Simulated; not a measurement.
## What other settings do to the phonons of BaMgHN (built on the sites of a database entry of Ba2HN)

Wanted: the effect of changed and faulty phonon settings on BaMgHN (built on the sites of a database entry of Ba2HN).

Main program and level: unnamed code; DFT LDA, scalar-relativistic, plane waves, PAW.

Report form: the programs' logs are mostly left out.

The structure was built from a prototype and need not be the compound's stable phase.

### 1. Set-up

Symmetry: R3m, No. 160, trigonal system. Conventional cell: a = 3.473 Å, b = 3.473 Å, c = 18.007 Å, α = 90.00°, β = 90.00°, γ = 120.00°. Nearest to Mg lie 3 N at 2.22 Å. Ba has 3 N at 2.55 Å and 3 H at 2.87 Å nearest. Nearest to H lie 3 Mg at 2.46 Å and 3 Ba at 2.87 Å. N has 3 Mg at 2.22 Å and 3 Ba at 2.55 Å nearest. Farther neighbours and most contacts between anions are not listed.

Structure file:

```
Mg Ba H N
1.0
     1.73642    1.00252    6.00241
    -1.73642    1.00252    6.00241
     0.00000   -2.00504    6.00241
Mg Ba H N
1 1 1 1
Direct
  0.23673 0.23673 0.23673
  0.76334 0.76334 0.76334
  0.98234 0.98234 0.98234
  0.51759 0.51759 0.51759
```

### 2. Linear response at the zone centre

The cell comes from relaxations at this level that are not shown. The zone centre comes first: it holds the modes that light can see, as far as symmetry allows. The response to a homogeneous field gives the Born charges and the dielectric tensor, and its change with displacement the Raman tensors.

File input.yaml:

```yaml
crystal:
  lattice:
    - [1.7364178466, 1.0025229554, 6.0024069404]
    - [-1.7364178466, 1.0025229554, 6.0024069404]
    - [0.0, -2.0050409781, 6.0024077642]
  atoms:
    - { symbol: Mg, position: [0.2367323637, 0.2367323637, 0.2367323637] }
    - { symbol: Ba, position: [0.7633362164, 0.7633362164, 0.7633362164] }
    - { symbol: H, position: [-0.0176594457, -0.0176594457, -0.0176594457] }
    - { symbol: "N", position: [0.5175908657, 0.5175908657, 0.5175908657] }
kpoints:
  mp_grid: { grid: [9, 9, 9] }
hamiltonian:
  xc: lda
scf:
  occupations: { method: fixed }
output:
  eigenvalues: true
phonons:
  method: dfpt
  dielectric: true
  rigid_motions: translations
  raman: true
```

The run is started by

```
$ dft run input.yaml --threads 4 --pin off --max-ram 7168MiB --backend cpu --events-out ev --progress --plain --runs-dir out
```

It took 7.7 min on 4 threads of Arm Neoverse V1, shared host; peak memory 2.1 GiB.

This step gave:

```yaml
gap_on_the_k_mesh: 1.219 eV
volume_per_atom: 15.67 Å³
sum_rule_residual_before_enforcement: 4.17e-5 eV/Å²
miss_of_the_charge_sum_rule: 0.001070 e
estimated_error_of_the_dielectric_tensor: 0.02611
estimated_error_of_the_born_charges: 0.01289 e
point_group: 3m
highest_optical_mode_at_the_zone_centre_no_lo_to_term: 780.5 cm⁻¹
lowest_optical_zone_centre_mode: 140.8 cm⁻¹
mean_high_frequency_dielectric_constant: 8.026
largest_born_charge_third_of_the_trace: -3.357 e
mean_static_dielectric_constant: 37.22
top_of_the_zone_centre_spectrum_with_the_field: 874.4 cm⁻¹
```

Without the LO-TO term. Patterns of degenerate modes are one choice out of their space. Modes at Γ, with each element's share of the kinetic energy:

| mode | frequency (cm⁻¹) | symmetry | Mg % | Ba % | H % | N % |
| --- | --- | --- | --- | --- | --- | --- |
| 1 | 0.0 | acoustic | 14 | 78 | 1 | 8 |
| 2 | 0.0 | acoustic | 14 | 78 | 1 | 8 |
| 3 | 0.0 | acoustic | 14 | 78 | 1 | 8 |
| 4 | 140.8 | E | 72 | 19 | 1 | 8 |
| 5 | 140.8 | E | 72 | 19 | 1 | 8 |
| 6 | 237.5 | E | 4 | 3 | 63 | 31 |
| 7 | 237.5 | E | 4 | 3 | 63 | 31 |
| 8 | 301.7 | A1 | 60 | 22 | 1 | 17 |
| 9 | 396.2 | A1 | 26 | 0 | 9 | 65 |
| 10 | 408.8 | E | 10 | 0 | 36 | 53 |
| 11 | 408.8 | E | 10 | 0 | 36 | 53 |
| 12 | 780.5 | A1 | 0 | 0 | 90 | 10 |

Displacements in mode 4 (140.8 cm⁻¹), the largest set to 1:
```
Mg1  1.00  0.00  0.00
Ba2 -0.22  0.00  0.00
H3  -0.43  0.00  0.00
N4   0.44  0.00  0.00
```

Displacements in mode 12 (780.5 cm⁻¹), the largest set to 1:
```
Mg1  0.00  0.00  0.01
Ba2  0.00  0.00  0.00
H3   0.00  0.00  1.00
N4   0.00  0.00 -0.09
```

Before it was imposed, the acoustic sum rule was missed by 4.2e-5 eV/Å² and the charge sum rule by 0.0011 e. Small misses are needed for a sound result but don't prove that mesh and cutoff are converged. The lowest optical mode is real, 141 cm⁻¹.

### 3. Phonons on a q mesh

Stability and thermal properties need the whole zone. Linear response on a 2×2×2 q mesh gives force constants as far as a supercell of that size would, and the tensors from the zone-centre run are typed in so that the long-range dipole term is interpolated apart.

input.yaml, the sections that differ from step 2:

```yaml
kpoints:
  mp_grid: { grid: [10, 10, 10] }
phonons:
  method: dfpt
  qmesh: [2, 2, 2]
  temperatures: { t_max: 1000, t_step: 50 }
  qpath:
    path:
      - [[0.0, 0.0, 0.0], [-0.5, -0.5, -0.5], [-0.5, -0.18526376, -0.81473624]]
      - [[-0.18526376, 0.18526376, -0.5], [0.0, 0.0, -0.5], [0.0, 0.0, 0.0], [0.0, 0.34263188, -0.34263188]]
      - [[-0.34263188, 0.0, -0.65736812], [-0.5, 0.0, -0.5], [0.0, 0.0, 0.0]]
    npoints: 10
  non_analytic_term:
    high_frequency_dielectric_tensor: [[8.6044, 0.0, 0.0], [0.0, 8.6044, 0.0], [0.0, 0.0, 6.8696]]
    born_effective_charges:
      - { species: Mg, tensor: [[2.158, 0.0, 0.0], [0.0, 2.158, 0.0], [0.0, 0.0, 1.9976]] }
      - { species: Ba, tensor: [[2.8055, 0.0, 0.0], [0.0, 2.8055, 0.0], [0.0, 0.0, 2.0124]] }
      - { species: H, tensor: [[-1.2741, 0.0, 0.0], [0.0, -1.2741, 0.0], [0.0, 0.0, -1.3176]] }
      - { species: "N", tensor: [[-3.6895, 0.0, 0.0], [0.0, -3.6895, 0.0], [0.0, 0.0, -2.6924]] }
    source: "zone-centre run at this cell"
# crystal, hamiltonian, scf, output: as in step 2
```

Elapsed: 9.2 min, on 4 threads; peak memory 1.7 GiB; 36 min of CPU time.

Numbers from this step:

* gap on the k-mesh: 1.141 eV
* sum-rule residual before enforcement: 4.63e-5 eV/Å²
* lowest frequency on the path: -36.73 cm⁻¹
* highest frequency on the path or at a solved wavevector: 874.4 cm⁻¹
* lowest mode on the q mesh (acoustic modes at Γ apart): -36.73 cm⁻¹

Frequencies (cm⁻¹) solved at each irreducible wavevector; negative means imaginary. Frequencies by wavevector, by row:

| q in reciprocal lattice units | star | mode 1 | mode 2 | mode 3 | mode 4 | mode 10 | mode 11 | mode 12 |
| --- | --- | --- | --- | --- | --- | --- | --- | --- |
| 0 0 0 | 1 | 0 | 0 | 0 | 140.8 | 408.9 | 408.9 | 780.5 |
| 0 0 -0.5 | 3 | -36.7 | 87.9 | 95.7 | 114.3 | 484.5 | 636.9 | 753.3 |
| 0 -0.5 -0.5 | 3 | 56.9 | 71.2 | 108 | 135.6 | 453.2 | 639.9 | 757.9 |
| -0.5 -0.5 -0.5 | 1 | -28.5 | -28.5 | 84.5 | 123.3 | 359.5 | 529.5 | 874.3 |

Symmetry leaves 4 wavevectors to solve. The lowest mode among them, the acoustic zeros apart, lies at q = (0, 0, -0.5) and is imaginary, 36.7i cm⁻¹, so the energy falls along it.

### 4. Test: Raman by displacements

The change under test: Raman by displacements. Against the base run the input also has its own field response in place of the typed tensors, a 9×9×9 k mesh and a cap on SCF iterations.

input.yaml, the sections that differ from step 3:

```yaml
kpoints:
  mp_grid: { grid: [9, 9, 9] }
scf:
  occupations: { method: fixed }
  max_iter: 100
phonons:
  method: fd
  dielectric: true
  rigid_motions: translations
  supercell: [1, 1, 1]
  raman: true
# crystal, hamiltonian, output: as in step 3
```

Run time: 0.01 s. Hardware: 4 threads; peak memory 0.3 GiB.

The input was rejected at the start.

The program's message: “Error: invalid value for `phonons.raman`: set with method: fd — Raman tensors are formed of the response to a field inside a basis, which finite displacements do not solve; remove raman or use method: …”

The fault put into the input: Raman tensors asked of finite displacements.

### 5. Results

| Quantity | Value |
| --- | --- |
| highest optical mode at the zone centre (no LO-TO term), base | 780 cm⁻¹ |
| lowest optical zone-centre mode, base | 141 cm⁻¹ |

With Raman by displacements the run was refused at the start: Raman tensors asked of finite displacements. The base run itself has imaginary modes: it ran to its end, but the structure is not a minimum. The q mesh stands for a supercell only 6.9 Å across, so branches between the solved wavevectors are rough. The program warns that the interpolation holds no quadrupole term, so branches close to Γ can be off in this crystal. Spin-orbit coupling is left out, which can matter for the heavy elements here. The starting cell was built on a prototype and not taken from a measurement, so the phase need not exist. These are harmonic frequencies at zero temperature: anharmonic shifts, linewidths and thermal expansion are left out.

[Logs are printed without paths, hosts, clocks, repeated set-up lines and the standing remarks that a program may print on its own settings, such as how far it seeks lower states.]

[Hosts, paths, dates, database ids (printed as entryN), source tags and the programs' standing remarks are cut or masked in the printed files.]
